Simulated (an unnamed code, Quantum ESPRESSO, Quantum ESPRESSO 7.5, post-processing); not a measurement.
# Charging Nb(110), 4 layers, one monolayer of Na on longbridge sites

Wanted: the capacitance of Nb(110), 4 layers, one monolayer of Na on longbridge sites by the effective screening medium.

Program: Quantum ESPRESSO 7.5. Level of theory: plane-wave DFT, PBE, GBRV ultrasoft pseudopotentials (geometry by the unnamed code with PAW datasets; geometry under PBE). Results are calculated unless marked as measured.

Most raw output is cut from this account.

## (1) The structure

The cell holds 5 atoms: 4 Nb and 1 Na. Its edges and angles: a = 2.858 Å, b = 2.858 Å, c = 25.000 Å, α = 90.0°, β = 90.0°, γ = 70.5°. It derives from Nb. Vacuum lies along c.

## (2) Geometry from the unnamed code

The geometry comes first, from a plane-wave PAW code, so that the later runs on this slab share one structure.

Contents of input.yaml:

```yaml
crystal:
  lattice:
    - [2.3334523779, -1.65, 0.0]
    - [2.3334523779, 1.65, 0.0]
    - [0.0, 0.0, 25.0003571337]
  atoms:
    - { symbol: Nb, position: [0.0, 0.0, 0.311995543] }
    - { symbol: Nb, position: [0.5, 0.5, 0.4053323048] }
    - { symbol: Nb, position: [0.0, 0.0, 0.4986690666] }
    - { symbol: Nb, position: [0.5, 0.5, 0.5920058283] }
    - { symbol: Na, position: [0.0, 0.0, 0.7063195486] }
kpoints:
  mp_grid: { grid: [10, 10, 1] }
hamiltonian:
  xc: pbe
scf:
  occupations: { method: fermi_dirac, width: 0.1 }
  convergence: { dr2_threshold: 1.0e-08 }
efield:
  axis: 3
  dipole_correction: true
  ramp_position: 0.97
  ramp_width: 0.04
relax:
  f_tol: 0.01
  constraints: [{ sites: [0, 1] }]
output:
  write_potential: true
  write_density: true
  volumetric_format: npy
```

On the command line:

```sh
dft run input.yaml --threads 4 --pin off --max-ram 8192MiB --backend cpu --events-out ev --progress --plain --runs-dir out
```

Run time: 24 s. Hardware: 4 threads of Arm Neoverse V1, shared host; peak memory 0.55 GiB; 92 s of CPU time.

The steps of the relaxation:

| step | energy less that of the first step (eV) | largest force component (eV/Å) |
| --- | --- | --- |
| 1 | 0.0000 | 0.2899 |
| 2 | -0.0028 | 0.2684 |
| 3 | -0.0109 | 0.0139 |
| 4 | -0.0109 | 0.0166 |
| 5 | -0.0110 | 0.0007 |

The atoms that moved most (Å):

| atom | dx | dy | dz | length |
| --- | --- | --- | --- | --- |
| Nb4 | 0.000 | 0.000 | -0.045 | 0.045 |
| Na5 | 0.000 | 0.000 | 0.037 | 0.037 |
| Nb3 | 0.000 | 0.000 | 0.021 | 0.021 |

The relaxed structure:

```cif
data_structure
_symmetry_space_group_name_H-M 'P 1'
_symmetry_Int_Tables_number 1
_cell_length_a 2.8579
_cell_length_b 2.8579
_cell_length_c 25.0004
_cell_angle_alpha 90.000
_cell_angle_beta 90.000
_cell_angle_gamma 70.529
_cell_volume 192.51
loop_
_atom_site_label
_atom_site_type_symbol
_atom_site_fract_x
_atom_site_fract_y
_atom_site_fract_z
_atom_site_occupancy
Nb1 Nb 0.00000 0.00000 0.31200 1
Nb2 Nb 0.50000 0.50000 0.40533 1
Nb3 Nb 0.00000 0.00000 0.49949 1
Nb4 Nb 0.50000 0.50000 0.59022 1
Na5 Na 0.00000 0.00000 0.70781 1
```

The relaxation lowers the energy by 2 meV an atom. Held were the atoms numbered 1 and 2; the forces quoted are those on the free ones.

Numbers from this step:

```
free energy                     : -19693.6306 eV
energy at zero smearing         : -19693.5266 eV
smearing term TS                : 0.2079 eV
Fermi energy                    : 5.282 eV
symmetry operations             : 4
work function of the upper face : 3.493 eV
work function of the lower face : 4.532 eV
dipole along the normal         : 0.04419 e·Å
```

## (3) Self-consistent run: charge -0.0231 e

ESM with bc3 puts vacuum below and a metal electrode at the cell's upper end, z = c/2, which holds the counter charge and sets the zero of potential. tot_charge counts missing electrons, so a negative value adds electrons. The energies and forces that the log prints for charged cells are not used here.

Level of this step: plane-wave DFT, PBE, GBRV ultrasoft pseudopotentials (Quantum ESPRESSO 7.5).

Contents of q0.in:

```
&control
  prefix = 'q0'
  outdir = './out'
  pseudo_dir = './pseudo'
  calculation = 'scf'
  tprnfor = .true.
/
&system
  ibrav = 0
  nat = 5
  ntyp = 2
  ecutwfc = 40
  ecutrho = 200
  occupations = 'smearing'
  smearing = 'mv'
  degauss = 0.02
  assume_isolated = 'esm'
  esm_bc = 'bc3'
  tot_charge = -0.0231
/
&electrons
  conv_thr = 1e-08
  mixing_beta = 0.4
  electron_maxstep = 120
  mixing_mode = 'local-TF'
/
ATOMIC_SPECIES
  Nb  92.9064  nb_pbe_v1.uspp.F.UPF
  Na  22.9898  na_pbe_v1.5.uspp.F.UPF
CELL_PARAMETERS angstrom
  2.33345237790000 -1.65000000000000 0.00000000000000
  2.33345237790000 1.65000000000000 0.00000000000000
  0.00000000000000 0.00000000000000 25.00035713370000
ATOMIC_POSITIONS crystal
  Nb  0.000000000000 0.000000000000 -0.175062432939
  Nb  0.500000000000 0.500000000000 -0.081725671139
  Nb  0.000000000000 0.000000000000 0.012436324485
  Nb  0.500000000000 0.500000000000 0.103157926757
  Na  0.000000000000 0.000000000000 0.220749780279
K_POINTS automatic
  10 10 1 0 0 0
```

On the command line:

```sh
OMP_NUM_THREADS=1 mpirun -n 4 pw.x -nk 4 -in q0.in > q0.out
```

This step gave:

- Fermi energy: -1.221 eV
- vacuum line at the lower end of the cell, over the Fermi level: 4.599 eV
- slope of the potential above: -0.5413 eV/Å
- vacuum line at the upper end of the cell, over the Fermi level: 1.221 eV

The potential energy, planar mean oscillates, so the rows of the table below give means over windows of 2.43 Å about each position, cut where the curve ends. Its maxima inside the range that stand out by 2 % of the span (Å: eV): -3.2: -1.11, -0.8: -1.05, 1.4: -1.76, 4.2: 1.75, 5.6: 36.9, 8.3: 3.14. Its minima: -4.4: -31.2, -2.1: -30.9, 0.3: -30.9, 2.5: -31.1, 4.8: -0.355, 6.4: -0.924.

Electrostatic potential energy of an electron; zero at the Fermi level. Table of potential energy, planar mean by z; means over each step:

z (Å), potential energy, planar mean (eV) and a bar from the least value:
```
   -11.29        4.6 #####################
    -8.86        4.6 #####################
    -6.43        2.9 ###################
    -4.00      -13.6 #
    -1.57      -13.5 #
     0.86      -14.1 
     3.29      -11.4 ###
     5.72       12.2 ##############################
     8.15        2.9 ###################
    10.58        2.2 ###################
```

The run needed 41 iterations to bring the estimated error under 1e-08 Ry.

Inside the slab this potential holds the local part of the pseudopotentials, which can be repulsive at the nuclei; only its value in the vacuum has a meaning of its own.

Gauss's law asks for a slope of 180.95 q/A = -0.543 eV/Å in the gap; the run gives -0.541.

## (4) Self-consistent run: charge -0.0116 e

The charge is stepped; where the run before has converged, its density is the start.

q1.in, as its differences from the input of step 3:

```diff
@@ -1,3 +1,3 @@
 &control
-  prefix = 'q0'
+  prefix = 'q1'
   outdir = './out'
@@ -18,3 +18,3 @@
   esm_bc = 'bc3'
-  tot_charge = -0.0231
+  tot_charge = -0.0116
 /
@@ -25,2 +25,3 @@
   mixing_mode = 'local-TF'
+  startingpot = 'file'
 /
```

On the command line:

```sh
cp -r out/q0.save out/q1.save
OMP_NUM_THREADS=1 mpirun -n 4 pw.x -nk 4 -in q1.in > q1.out
```

Read from the output:

* Fermi energy: -2.336 eV
* vacuum line at the lower end of the cell, over the Fermi level: 4.596 eV
* slope of the potential above: -0.2722 eV/Å
* vacuum line at the upper end of the cell, over the Fermi level: 2.336 eV

The electrode's potential over the Fermi level goes from 1.221 to 2.336 eV, the far face's from 4.599 to 4.596 eV.

## (5) Self-consistent run

q2.in, as its differences from the input of step 4:

```diff
@@ -1,3 +1,3 @@
 &control
-  prefix = 'q1'
+  prefix = 'q2'
   outdir = './out'
@@ -18,3 +18,3 @@
   esm_bc = 'bc3'
-  tot_charge = -0.0116
+  tot_charge = 0.0
 /
```

On the command line:

```sh
cp -r out/q1.save out/q2.save
OMP_NUM_THREADS=1 mpirun -n 4 pw.x -nk 4 -in q2.in > q2.out
```

Numbers from this step:

* Fermi energy: -3.531 eV
* vacuum line at the lower end of the cell, over the Fermi level: 4.607 eV
* slope of the potential above: -5.25e-5 eV/Å
* vacuum line at the upper end of the cell, over the Fermi level: 3.531 eV

The run needed 25 iterations to bring the estimated error under 1e-08 Ry.

The electrode's potential over the Fermi level goes from 2.336 to 3.531 eV, the far face's from 4.596 to 4.607 eV.

## (6) Ground state: charge 0.0116 e

q3.in, as its differences from the input of step 5:

```diff
@@ -1,3 +1,3 @@
 &control
-  prefix = 'q2'
+  prefix = 'q3'
   outdir = './out'
@@ -18,3 +18,3 @@
   esm_bc = 'bc3'
-  tot_charge = 0.0
+  tot_charge = 0.0116
 /
```

On the command line:

```sh
cp -r out/q2.save out/q3.save
OMP_NUM_THREADS=1 mpirun -n 4 pw.x -nk 4 -in q3.in > q3.out
```

This step gave:

| Item | Value |
| --- | --- |
| Fermi energy | -4.775 eV |
| vacuum line at the lower end of the cell, over the Fermi level | 4.604 eV |
| slope of the potential above | 0.2724 eV/Å |
| vacuum line at the upper end of the cell, over the Fermi level | 4.775 eV |

The electrode's potential over the Fermi level goes from 3.531 to 4.775 eV, the far face's from 4.607 to 4.604 eV.

## (7) Ground state: charge 0.0231 e

q4.in, as its differences from the input of step 6:

```diff
@@ -1,3 +1,3 @@
 &control
-  prefix = 'q3'
+  prefix = 'q4'
   outdir = './out'
@@ -18,3 +18,3 @@
   esm_bc = 'bc3'
-  tot_charge = 0.0116
+  tot_charge = 0.0231
 /
```

On the command line:

```sh
cp -r out/q3.save out/q4.save
OMP_NUM_THREADS=1 mpirun -n 4 pw.x -nk 4 -in q4.in > q4.out
```

This step gave:

```
Fermi energy                                                   : -6.042 eV
vacuum line at the lower end of the cell, over the Fermi level : 4.594 eV
slope of the potential above                                   : 0.5427 eV/Å
vacuum line at the upper end of the cell, over the Fermi level : 6.042 eV
```

The electrode's potential over the Fermi level goes from 4.775 to 6.042 eV, the far face's from 4.604 to 4.594 eV.

## (8) Ground state: charge 0.0462 e

q5.in, as its differences from the input of step 7:

```diff
@@ -1,3 +1,3 @@
 &control
-  prefix = 'q4'
+  prefix = 'q5'
   outdir = './out'
@@ -18,3 +18,3 @@
   esm_bc = 'bc3'
-  tot_charge = 0.0231
+  tot_charge = 0.0462
 /
```

On the command line:

```sh
cp -r out/q4.save out/q5.save
OMP_NUM_THREADS=1 mpirun -n 4 pw.x -nk 4 -in q5.in > q5.out
```

This step gave:

```
Fermi energy                                                   : -8.674 eV
vacuum line at the lower end of the cell, over the Fermi level : 4.590 eV
slope of the potential above                                   : 1.086 eV/Å
vacuum line at the upper end of the cell, over the Fermi level : 8.675 eV
```

The electrode's potential over the Fermi level goes from 6.042 to 8.675 eV, the far face's from 4.594 to 4.590 eV.

Gauss's law asks for a slope of 180.95 q/A = 1.086 eV/Å in the gap; the run gives 1.086.

Each curve counts from the Fermi level of its own run.

The potential energy (potential at -0.0231 e) oscillates, so the rows of the table below give means over windows of 2.43 Å about each position, cut where the curve ends. Its maxima inside the range that stand out by 2 % of the span (Å: eV): -3.2: -1.11, -0.8: -1.05, 1.4: -1.76, 4.2: 1.75, 5.6: 36.9, 8.3: 3.14. Its minima: -4.4: -31.2, -2.1: -30.9, 0.3: -30.9, 2.5: -31.1, 4.8: -0.355, 6.4: -0.924.

The runs together. Table of potential energy by z; means over each step:

| z (Å) | potential at -0.0231 e (eV) | potential at -0.0116 e (eV) | potential at 0 e (eV) | potential at 0.0116 e (eV) | potential at 0.0231 e (eV) | potential at 0.0462 e (eV) |
| --- | --- | --- | --- | --- | --- | --- |
| -11.29 | 4.60 | 4.60 | 4.61 | 4.60 | 4.59 | 4.59 |
| -8.86 | 4.59 | 4.59 | 4.60 | 4.60 | 4.59 | 4.58 |
| -6.43 | 2.92 | 2.92 | 2.93 | 2.93 | 2.92 | 2.91 |
| -4.00 | -13.6 | -13.6 | -13.6 | -13.6 | -13.6 | -13.6 |
| -1.57 | -13.5 | -13.5 | -13.5 | -13.5 | -13.5 | -13.5 |
| 0.86 | -14.1 | -14.1 | -14.1 | -14.1 | -14.1 | -14.1 |
| 3.29 | -11.4 | -11.4 | -11.4 | -11.4 | -11.4 | -11.5 |
| 5.72 | 12.2 | 12.2 | 12.2 | 12.2 | 12.2 | 12.1 |
| 8.15 | 2.87 | 2.96 | 3.08 | 3.21 | 3.37 | 3.73 |
| 10.58 | 2.24 | 2.85 | 3.53 | 4.25 | 5.00 | 6.59 |

## (9) Potential against charge, and the capacitance

Numbers from this step:

```
mean capacitance (straight-line fit) : 1.928 μF/cm²
effective gap ε₀/C                   : 4.591 Å
```

The electrode's potential less the Fermi level by charge of the slab:

| charge of the slab (1e13 e/cm²) | electrode's potential less the Fermi level (eV) |
| --- | --- |
| -3.00 | 1.22 |
| -1.51 | 2.34 |
| 0.00 | 3.53 |
| 1.51 | 4.77 |
| 3.00 | 6.04 |
| 6.00 | 8.67 |

Table of differential capacitance by charge of the slab:

| charge of the slab (1e13 e/cm²) | differential capacitance (μF/cm²) |
| --- | --- |
| -2.25 | 2.15 |
| -0.75 | 2.02 |
| 0.75 | 1.94 |
| 2.25 | 1.89 |
| 4.50 | 1.83 |

## (10) SCF with pw.x: constant Fermi level -3.0 eV

GC-SCF turns the question round: the Fermi level is set (gcscf_mu, against the electrode) and the charge is found.

mu0.in, as its differences from the input of step 8:

```diff
@@ -1,3 +1,3 @@
 &control
-  prefix = 'q5'
+  prefix = 'mu0'
   outdir = './out'
@@ -18,10 +18,14 @@
   esm_bc = 'bc3'
-  tot_charge = 0.0462
+  lgcscf = .true.
+  gcscf_mu = -3.0
+  gcscf_conv_thr = 0.001
 /
 &electrons
-  conv_thr = 1e-08
-  mixing_beta = 0.4
-  electron_maxstep = 120
-  mixing_mode = 'local-TF'
-  startingpot = 'file'
+  conv_thr = 1e-09
+  mixing_beta = 0.2
+  electron_maxstep = 160
+  mixing_mode = 'TF'
+  diagonalization = 'rmm-davidson'
+  diago_rmm_conv = .false.
+  diago_full_acc = .true.
 /
```

On the command line:

```sh
OMP_NUM_THREADS=1 mpirun -n 4 pw.x -nk 4 -in mu0.in > mu0.out
```

Numbers from this step:

```
Fermi energy                                                   : -3.000 eV
charge found by GC-SCF                                         : -0.005038 e
vacuum line at the lower end of the cell, over the Fermi level : 4.584 eV
slope of the potential above                                   : -0.1183 eV/Å
vacuum line at the upper end of the cell, over the Fermi level : 3.000 eV
```

The potential energy, planar mean oscillates, so the rows of the table below give means over windows of 2.43 Å about each position, cut where the curve ends. Its maxima inside the range that stand out by 2 % of the span (Å: eV): -3.2: -1.12, -0.8: -1.06, 1.4: -1.77, 4.2: 1.73, 5.6: 36.9. Its minima: -4.4: -31.2, -2.1: -30.9, 0.3: -30.9, 2.5: -31.1, 4.8: -0.365, 6.4: -0.972.

Electrostatic potential energy of an electron; zero at the Fermi level. Potential energy, planar mean against z; means over each step:

| z (Å) | potential energy, planar mean (eV) |
| --- | --- |
| -11.29 | 4.58 |
| -8.86 | 4.57 |
| -6.43 | 2.90 |
| -4.00 | -13.6 |
| -1.57 | -13.5 |
| 0.86 | -14.2 |
| 3.29 | -11.4 |
| 5.72 | 12.2 |
| 8.15 | 3.02 |
| 10.58 | 3.22 |

Gauss's law asks for a slope of 180.95 q/A = -0.118 eV/Å in the gap; the run gives -0.118.

## (11) Self-consistent run: constant Fermi level -5.0 eV

mu1.in, as its differences from the input of step 10:

```diff
@@ -1,3 +1,3 @@
 &control
-  prefix = 'mu0'
+  prefix = 'mu1'
   outdir = './out'
@@ -19,3 +19,3 @@
   lgcscf = .true.
-  gcscf_mu = -3.0
+  gcscf_mu = -5.0
   gcscf_conv_thr = 0.001
```

On the command line:

```sh
OMP_NUM_THREADS=1 mpirun -n 4 pw.x -nk 4 -in mu1.in > mu1.out
```

Numbers from this step:

* Fermi energy: -5.000 eV
* charge found by GC-SCF: 0.01367 e
* vacuum line at the lower end of the cell, over the Fermi level: 4.605 eV
* slope of the potential above: 0.3211 eV/Å
* vacuum line at the upper end of the cell, over the Fermi level: 5.000 eV

Gauss's law asks for a slope of 180.95 q/A = 0.321 eV/Å in the gap; the run gives 0.321.

(Continued in part 2 of 2.)

[Logs are printed without paths, hosts, clocks, repeated set-up lines and the standing remarks that a program may print on its own settings, such as how far it seeks lower states.]

[Hosts, paths, dates, database ids (printed as entryN), source tags and the programs' standing remarks are cut or masked in the printed files.]

[Maps of the electrostatic potential energy from the unnamed code leave out the sawtooth potential of an applied field or a dipole correction, so their vacuum need not be flat; planar profiles and work functions include it.]
